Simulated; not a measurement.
**Quasiparticle gap of PtSSe/PtSSe (1T bilayer)**

Aim: the quasiparticle gap of PtSSe/PtSSe (1T bilayer), starting from PBEsol.

Program: an electronic-structure code. Level of theory: PBEsol, then G0W0 on it, plane waves, PAW. Results are calculated unless marked as measured.

This is a report of a sequence of runs, with most program output left out.

## (1) The structure

The cell holds 6 atoms: 2 Pt, 2 S and 2 Se. Cell: a = 3.660 Å, b = 3.660 Å, c = 43.400 Å, α = 90.0°, β = 90.0°, γ = 120.0°. Regions: layer 1 (PtSSe), 3 atoms (1 Pt, 1 S and 1 Se); layer 2 (PtSSe), 3 atoms (1 Pt, 1 S and 1 Se). Vacuum lies along c.

Coordinates:

```cif
data_structure
_symmetry_space_group_name_H-M 'P 1'
_symmetry_Int_Tables_number 1
_cell_length_a 3.6600
_cell_length_b 3.6600
_cell_length_c 43.4000
_cell_angle_alpha 90.000
_cell_angle_beta 90.000
_cell_angle_gamma 120.000
_cell_volume 503.48
loop_
_atom_site_label
_atom_site_type_symbol
_atom_site_fract_x
_atom_site_fract_y
_atom_site_fract_z
_atom_site_occupancy
Pt1 Pt 0.00000 0.00000 0.43594 1
S2 S 0.33333 0.66667 0.46544 1
Se3 Se 0.66667 0.33333 0.40645 1
Pt4 Pt 0.66667 0.33333 0.56406 1
S5 S 0.33333 0.66667 0.53456 1
Se6 Se 0.00000 0.00000 0.59355 1
```

The start is a generated structure, not a measured one. At the settings of the band run the largest force is still 0.08 eV/Å. Spin-orbit coupling is left out unless a step names it. The Coulomb interaction is cut off across the vacuum.

The logs state that the PAW files were generated under PBE.

## (2) Relaxing the structure

The structure is relaxed first.

This step: DFT, PBEsol-D3(BJ), plane waves, PAW; PAW set soft_1.

input.yaml reads:

```yaml
crystal:
  lattice:
    - [3.66, 0.0, 0.0]
    - [-1.83, 3.1696529779, 0.0]
    - [0.0, 0.0, 43.4]
  atoms:
    - { symbol: Pt, position: [0.0, 0.0, 0.4359447004] }
    - { symbol: S, position: [0.3333333333, 0.6666666667, 0.465437788] }
    - { symbol: Se, position: [0.6666666667, 0.3333333333, 0.4064516129] }
    - { symbol: Pt, position: [0.6666666667, 0.3333333333, 0.5640552996] }
    - { symbol: S, position: [0.3333333333, 0.6666666667, 0.534562212] }
    - { symbol: Se, position: [0.0, 0.0, 0.5935483871] }
  periodic: [true, true, false]
kpoints:
  mp_grid: { grid: [6, 6, 1] }
hamiltonian:
  xc: pbesol
  dispersion: d3bj
  pseudopotentials: { kind: paw, paw: { folder: soft_1 }, xc_functional: pbe }
scf:
  occupations: { method: fermi_dirac, width: 0.02 }
relax:
  f_tol: 0.01
  max_steps: 100
  cell: {}
output:
  write_density: true
  write_potential: true
  elf: true
  volumetric_format: npy
```

Started as:

```console
> dft run input.yaml --threads 8 --pin off --max-ram 17510MiB --backend cpu --events-out ev --progress --plain --runs-dir out
```

Wall time 12 s (8 threads of Arm Neoverse V1, shared host); peak memory 1.2 GiB; 88 s of CPU time.

Step by step:

```csv
step,energy less that of the first step (eV),largest force component (eV/Å),volume (Å³)
1,0.0000,1.2676,503.48
2,-0.1949,0.3890,488.24
3,-0.2143,0.0294,486.11
4,-0.2151,0.0124,484.19
5,-0.2152,0.0084,483.91
6*,-0.2139,0.0081,483.91
```

Relaxation steps marked * repeat the geometry before them on a plane-wave basis chosen anew for their cell, so energy and pressure can jump there.

The run keeps the 12 symmetry operations that it works with, so distortions that break them were not tested.

```csv
cell as run,before,after,change
a (Å),3.660,3.588,-2.0 %
b (Å),3.660,3.588,-2.0 %
```

The atoms that moved most (Å, along periodic axes as changes of fractional coordinates times the final cell, across vacuum about the mean position):

```csv
atom,dx,dy,dz,length
S2,0.000,0.000,-0.155,0.155
S5,0.000,0.000,0.155,0.155
Se6,0.000,0.000,0.134,0.134
Se3,0.000,0.000,-0.134,0.134
Pt4,0.000,0.000,0.074,0.074
Pt1,0.000,0.000,-0.074,0.074
```

The relaxed structure:

```cif
data_structure
_symmetry_space_group_name_H-M 'P 1'
_symmetry_Int_Tables_number 1
_cell_length_a 3.5882
_cell_length_b 3.5882
_cell_length_c 43.4000
_cell_angle_alpha 90.000
_cell_angle_beta 90.000
_cell_angle_gamma 120.000
_cell_volume 483.91
loop_
_atom_site_label
_atom_site_type_symbol
_atom_site_fract_x
_atom_site_fract_y
_atom_site_fract_z
_atom_site_occupancy
Pt1 Pt 0.00000 0.00000 0.43424 1
S2 S 0.33333 0.66667 0.46186 1
Se3 Se 0.66667 0.33333 0.40336 1
Pt4 Pt 0.66667 0.33333 0.56576 1
S5 S 0.33333 0.66667 0.53814 1
Se6 Se 0.00000 0.00000 0.59664 1
```

The program's warnings for this run: xc potential rough in thin density.

## (3) Bands along the symmetry lines

Levels along a band path and on the mesh show where this functional puts the band edges.

This step: DFT, PBEsol, plane waves, PAW; PAW set soft_1.

The cell differs from the one that the last finished run ended in (c 43.400 → 40.000 Å).

input.yaml reads:

```yaml
crystal:
  lattice:
    - [3.5881508399, 0.0, 0.0]
    - [-1.7940754199, 3.10742978, 0.0]
    - [0.0, 0.0, 40.0]
  atoms:
    - { symbol: Pt, position: [0.0, 0.0, 0.4286556576] }
    - { symbol: S, position: [0.3333333333, 0.6666666667, 0.4586162139] }
    - { symbol: Se, position: [0.6666666667, 0.3333333333, 0.3951504528] }
    - { symbol: Pt, position: [0.6666666667, 0.3333333333, 0.5713443424] }
    - { symbol: S, position: [0.3333333333, 0.6666666667, 0.5413837861] }
    - { symbol: Se, position: [0.0, 0.0, 0.6048495472] }
  periodic: [true, true, false]
kpoints:
  mp_grid: { grid: [6, 6, 1] }
  band_path:
    path:
      - [0, 0, 0]
      - [0.5, 0, 0]
      - [0.3333333333333, 0.3333333333333, 0]
      - [0, 0, 0]
    npoints: 10
hamiltonian:
  xc: pbesol
  pseudopotentials: { kind: paw, paw: { folder: soft_1 }, xc_functional: pbe }
scf:
  occupations: { method: fermi_dirac, width: 0.02 }
  n_extra_bands: 6
output:
  eigenvalues: true
  forces: true
  stress: true
  write_density: true
  write_potential: true
  elf: true
  volumetric_format: npy
```

Run time: 4.7 s. Hardware: 8 threads; peak memory 1.2 GiB; 34 s of CPU time.

This step gave:

```yaml
filled_bands: 40
gap: 0.7919 eV
valence_top_at: k = (0.100, 0.100, 0.000)
conduction_bottom_at: k = (0.250, 0.000, 0.000)
least_direct_gap: 1.012 eV
cell_height: 40 Å
thickness_between_outer_atoms: 8.388 Å
ionisation_potential_top_face: 5.037 eV
electron_affinity_top_face: 4.245 eV
```

Over mesh and path the gap is 0.792 eV, from k = (0.100, 0.100, 0.000) to k = (0.250, 0.000, 0.000). The least direct gap found is 1.012 eV, at k = (0.200, 0.000, 0.000). On the 6×6×1 mesh alone the same run gives 0.992 eV, so that mesh misses an edge of PBEsol: 0.992 − 0.792 = +0.200 eV. The program's warnings for this run: xc potential rough in thin density.

Electronic bands along the path, in eV, zero at the top of the highest nominally filled band:

```csv
point,band 37,band 38,band 39,band 40,band 41,band 42,band 43,band 44
Γ,-0.76,-0.68,-0.68,-0.55,2.55,2.55,2.66,2.66
halfway,-1.14,-1.02,-0.95,-0.39,0.79,1.23,2.07,2.19
M,-2.55,-2.53,-2.36,-1.71,2.00,2.21,2.25,2.39
halfway,-2.06,-1.86,-1.62,-1.20,1.32,1.56,1.88,1.99
K,-1.64,-1.64,-1.61,-1.09,0.95,1.26,1.60,1.60
halfway,-1.39,-1.23,-0.85,-0.25,1.21,1.22,1.39,1.68
Γ,-0.76,-0.68,-0.68,-0.55,2.55,2.55,2.66,2.66
```

Valence density in the ca plane at fractional y = 0.000, with atoms of Pt and Se within 0.2 Å of it. It is the smooth field of the valence electrons, not physical close to the nuclei.

Ten steps, logarithmic in the rise over the least value, from '0' (0 e/Å³) to '9' (44 e/Å³), each cell a mean:
```
00000000000000000125665210000000000001268621
00000000000000000113443100000000000001123210
00000000000000000111111110000000001111111100
00000000000000001111001110000000111111100000
00000000000000001111001111000000111121100000
00000000000000001111111110000000011111110000
00000000000000000112232100000000000011112110
00000000000000000124554200000000000001245421
00000000000000000135665310000000000001389721
```
Columns run along c (16.0 Å, from fractional 0.24 to 0.64 of the cell), rows up along a (3.6 Å). Atoms in or near the plane, at fractional coordinates: Pt at (0.43, 0.00), Se at (0.60, 0.00).

ELF in the ca plane at fractional y = 0.000, with atoms of Pt and Se within 0.2 Å of it. It is the smooth field of the valence electrons, not physical close to the nuclei.

Ten even steps from '0' (0.00) to '9' (0.89), each cell a mean:
```
00000000000000001246666431000000000025743699
00000000000000112334554322100001111124787899
00000000000012455543333455310024554323567775
00000000000124677764224677630146776333332211
00000000000135777763224677730147886433321100
00000000000013566653223566520035665323345443
00000000000001234433443333200012332223688888
00000000000000012235665321000000000125765899
00000000000000001356666531000000000025621599
```
Columns run along c (16.0 Å, from fractional 0.24 to 0.64 of the cell), rows up along a (3.6 Å). Atoms in or near the plane, at fractional coordinates: Pt at (0.43, 0.00), Se at (0.60, 0.00).

## (4) G0W0 on the 6×6×1 mesh

G0W0 replaces the xc potential by a self-energy built once from the orbitals of the start. Levels are corrected in the window of bands that the input names, at points of the mesh.

This step: G0W0 on PBEsol, plane waves, PAW; PAW set soft_1.

input.yaml, the sections that differ from step 3:

```yaml
kpoints:
  mp_grid: { grid: [6, 6, 1] }
scf:
  occupations: { method: fixed }
  convergence: { dr2_threshold: 1.0e-10 }
gw:
  n_empty_bands: 657
  ecut_chi: 75.0
  qp_bands: [v2, c2]
  qp_kpoints: band_edges
  screening: { model: contour_deformation }
# crystal, hamiltonian: as in step 3
# output: removed
```

The job ended after 5.1 min (8 threads; peak memory 8.9 GiB).

Numbers from this step:

```yaml
bands_summed: 697
plane_waves_in_the_screening_matrix: 711
q_points_in_the_mesh: 36
g0w0_gap_over_the_corrected_points: 1.705 eV
k_of_the_valence_top: 0, 0.1667, 0
k_of_the_conduction_bottom: 0.3333, 0.3333, 0
starting_gap_on_the_mesh: 0.9921 eV
z_at_the_valence_top: 0.7117
z_at_the_conduction_bottom: 0.7204
least_direct_g0w0_gap_over_the_corrected_points: 1.863 eV
```

Over 6 of 7 irreducible mesh points the G0W0 gap is 1.705 eV, from k = (0.000, 0.167, 0.000) to k = (0.333, 0.333, 0.000). The PBEsol gap of this run on the mesh is 0.992 eV. The two states that bound the G0W0 gap lie that far apart at the start, so the correction of the gap is 1.705 − 0.992 = +0.713 eV.

Labels follow the order of the start: v1 is the top filled band, c1 the lowest empty one; levels that stay degenerate share a row, the window can cut a multiplet, doubted levels are not marked in this list, bands outside the window were not corrected, and the list may be a part of the corrected levels. The levels before and after the correction (eV, zero at the valence-band top of each column):

```csv
,conduction bottom,valence top
Kohn-Sham,0.99,0.00
G0W0,1.70,0.00
```

```csv
,level,occupation,energy (eV)
Kohn-Sham,(0 0.167 0) v2,2,-0.653
Kohn-Sham,(0 0.167 0) v1,2,0.000
Kohn-Sham,(0 0.167 0) c1,0,1.184
Kohn-Sham,(0 0.167 0) c2,0,1.392
Kohn-Sham,(0.333 0.333 0) v2,2,-1.576
Kohn-Sham,(0.333 0.333 0) v1,2,-1.056
Kohn-Sham,(0.333 0.333 0) c1,0,0.992
Kohn-Sham,(0.333 0.333 0) c2,0,1.301
G0W0,(0 0.167 0) v2,2,-0.682
G0W0,(0 0.167 0) v1,2,0.000
G0W0,(0 0.167 0) c1,0,1.863
G0W0,(0 0.167 0) c2,0,2.105
G0W0,(0.333 0.333 0) v2,2,-1.624
G0W0,(0.333 0.333 0) v1,2,-1.071
G0W0,(0.333 0.333 0) c1,0,1.705
G0W0,(0.333 0.333 0) c2,0,1.996
```

The parts of the quasiparticle energy for the two states that bound the G0W0 gap, in eV on the run's own scale (QP = start + Σx + Σc − Vxc, with Σc at the quasiparticle energy):

```csv
edge,k,band,start,Σx,Σc,Vxc,Z,QP
valence top,"(0.000, 0.167, 0.000)",40,−5.074,−20.370,1.829,−18.382,0.712,−5.234
conduction bottom,"(0.333, 0.333, 0.000)",41,−4.082,−16.355,−2.986,−19.894,0.720,−3.529
```

## (5) Spin-orbit coupling in PBEsol

This run has two-component orbitals with spin-orbit coupling.

This step: DFT, PBEsol with spin-orbit coupling, plane waves, PAW; PAW set soft_1.

Edit input.yaml of step 4 so:

```diff
@@ -15,13 +15,23 @@
   mp_grid: { grid: [6, 6, 1] }
+  band_path:
+    path:
+      - [0.0, 0.0, 0.0]
+      - [0.5, 0.0, 0.0]
+      - [0.3333333333, 0.3333333333, 0.0]
+      - [0.1, 0.1, 0.0]
+      - [0.25, 0.0, 0.0]
+      - [0.2, 0.0, 0.0]
+    npoints: 1
 hamiltonian:
   xc: pbesol
-  pseudopotentials: { kind: paw, paw: { folder: soft_1 }, xc_functional: pbe }
+  pseudopotentials: { kind: paw_fr, paw: { folder: soft_1 }, xc_functional: pbe }
 scf:
-  occupations: { method: fixed }
-  convergence: { dr2_threshold: 1.0e-10 }
-gw:
-  n_empty_bands: 657
-  ecut_chi: 75.0
-  qp_bands: [v2, c2]
-  qp_kpoints: band_edges
-  screening: { model: contour_deformation }
+  occupations: { method: fermi_dirac, width: 0.02 }
+  n_extra_bands: 12
+magnetization:
+  noncollinear: true
+  spin_orbit: true
+output:
+  eigenvalues: true
+  forces: true
+  stress: true
```

Run time: 24 s. Hardware: 8 threads; peak memory 3.3 GiB; 3 min of CPU time.

This step gave:

```yaml
gap: 0.8165 eV
valence_top_at: k = (0.100, 0.100, 0.000)
conduction_bottom_at: k = (0.250, 0.000, 0.000)
least_direct_gap: 1.012 eV
cell_height: 40 Å
thickness_between_outer_atoms: 8.388 Å
ionisation_potential_top_face: 5.033 eV
electron_affinity_top_face: 4.216 eV
```

Over mesh and listed points the gap is 0.817 eV, from k = (0.100, 0.100, 0.000) to k = (0.250, 0.000, 0.000). The least direct gap found is 1.012 eV, at k = (0.200, 0.000, 0.000). On the 6×6×1 mesh alone the same run gives 1.007 eV, so that mesh misses an edge of PBEsol+SOC: 1.007 − 0.817 = +0.190 eV. PBEsol+SOC against PBEsol: 0.817 − 0.792 = +0.025 eV, with the same mesh, set of files (read in its fully relativistic form for the spin-orbit run) and cutoff, and both edges at the same k points. The spin-orbit run sees mesh and listed points alone, so its gap is an upper bound: the coupling can move an edge off these points, and the change over the zone, its sign included where it is small, is not known.

## (6) The runs together

Each gap is the least one over the points named; times are wall times on shared hosts, not benchmarks. A G0W0 time includes the run's own self-consistent start. Runs with listed points see these and the mesh alone, so an edge that moves elsewhere is missed. Rows marked * are further runs, not shown as steps, whose inputs differ from the G0W0 step on the same start in the columns given; solver thresholds can differ too.

```csv
level,mesh,"files, cutoff","bands summed, screening",points,gap (eV),valence top,conduction bottom,least direct gap (eV),time
PBEsol,6×6×1,"soft_1 PAW, 420 eV",-,mesh and path,0.792,"(0.100, 0.100, 0.000)","(0.250, 0.000, 0.000)",1.012,4.7 s
PBEsol+SOC,6×6×1,"soft_1 PAW, 420 eV",-,mesh and listed points,0.817,"(0.100, 0.100, 0.000)","(0.250, 0.000, 0.000)",1.012,24 s
G0W0@PBEsol*,6×6×1,"soft_1 PAW, 420 eV","305, 41 eV",6 of 7 irreducible mesh points,1.635,"(0.000, 0.167, 0.000)","(0.333, 0.333, 0.000)",1.795,63 s
G0W0@PBEsol,6×6×1,"soft_1 PAW, 420 eV","697, 75 eV",6 of 7 irreducible mesh points,1.705,"(0.000, 0.167, 0.000)","(0.333, 0.333, 0.000)",1.863,5.1 min
```

## (7) Outcome

```json
{
  "PBEsol gap over mesh and path": "0.792 eV, from k = (0.100, 0.100, 0.000) to k = (0.250, 0.000, 0.000)",
  "G0W0@PBEsol gap over 6 of 7 irreducible mesh points": "1.705 eV, from k = (0.000, 0.167, 0.000) to k = (0.333, 0.333, 0.000)",
  "PBEsol+SOC gap over mesh and listed points": "0.817 eV",
  "GW settings": "6×6×1 mesh, 657 empty bands, screening to 75 eV, PAW set soft_1 files",
  "known limits": "finite bands, screening cutoff and k mesh; no spin-orbit coupling in G0W0; no spin polarisation"
}
```

What this shows: Over 6 of 7 irreducible mesh points the G0W0 gap is 1.705 eV, from k = (0.000, 0.167, 0.000) to k = (0.333, 0.333, 0.000). The PBEsol gap of this run on the mesh is 0.992 eV. The two states that bound the G0W0 gap lie that far apart at the start, so the correction of the gap is 1.705 − 0.992 = +0.713 eV. The valence state moves by −5.234 − (−5.074) = −0.160 eV and the conduction state by −3.529 − (−4.082) = +0.553 eV, on the run's own scale; with 305 bands the edge states move by +0.151 and +0.794 eV, so the split between the edges depends on the bands and cutoff. Over mesh and path, PBEsol puts the valence top at k = (0.100, 0.100, 0.000) and conduction bottom at k = (0.250, 0.000, 0.000), where no G0W0 correction was computed. The G0W0 gap over the whole zone is therefore not known from this run; at its settings it can only be equal to or under the 1.705 eV found, and no correction is carried over from another point. For the start itself the gap is 0.792 eV over mesh and path and 0.992 eV on the mesh of the G0W0 run. From 305 bands and 41 eV to 697 bands and 75 eV the gap moves by 1.705 − 1.635 = +0.070 eV; bands and screening cutoff rise together, so their parts are not told apart. Two runs can't test a law of convergence, so the limit is not known. PBEsol+SOC against PBEsol: 0.817 − 0.792 = +0.025 eV, with the same mesh, set of files (read in its fully relativistic form for the spin-orbit run) and cutoff, and both edges at the same k points. The spin-orbit run sees mesh and listed points alone, so its gap is an upper bound: the coupling can move an edge off these points, and the change over the zone, its sign included where it is small, is not known. What spin-orbit coupling does to the G0W0 levels was not computed, so no sum with the G0W0 gap is formed. The G0W0 runs are scalar-relativistic. The runs have no spin polarisation, and the cell holds Pt; whether a magnetic state lies lower is not shown here. Where d states form a band edge, one-shot GW is known to depend on its start; the orbital character of the edges was not analysed here. No pair of G0W0 runs that differ in the mesh alone is shown (6×6×1 is a supercell whose nearest images lie 22 Å apart), so the error from the mesh is not known here. G0W0 is shown with one set of atomic data (soft_1 PAW), so the error from the files is not known here.

[Paths, hosts, dates, memory and timing lines, banners, echoed tables and standing remarks are left out of the program output.]

[Logs are printed without paths, hosts, clocks, repeated set-up lines and the standing remarks that a program may print on its own settings, such as how far it seeks lower states.]

[Runs of the session that timed out or met a known fault of the program may be left out.]

[Cells called generated may have been cut or substituted from an entry of the Crystallography Open Database or the Materials Project.]

[Hosts, paths, dates, database ids (printed as entryN), source tags and the programs' standing remarks are cut or masked in the printed files.]
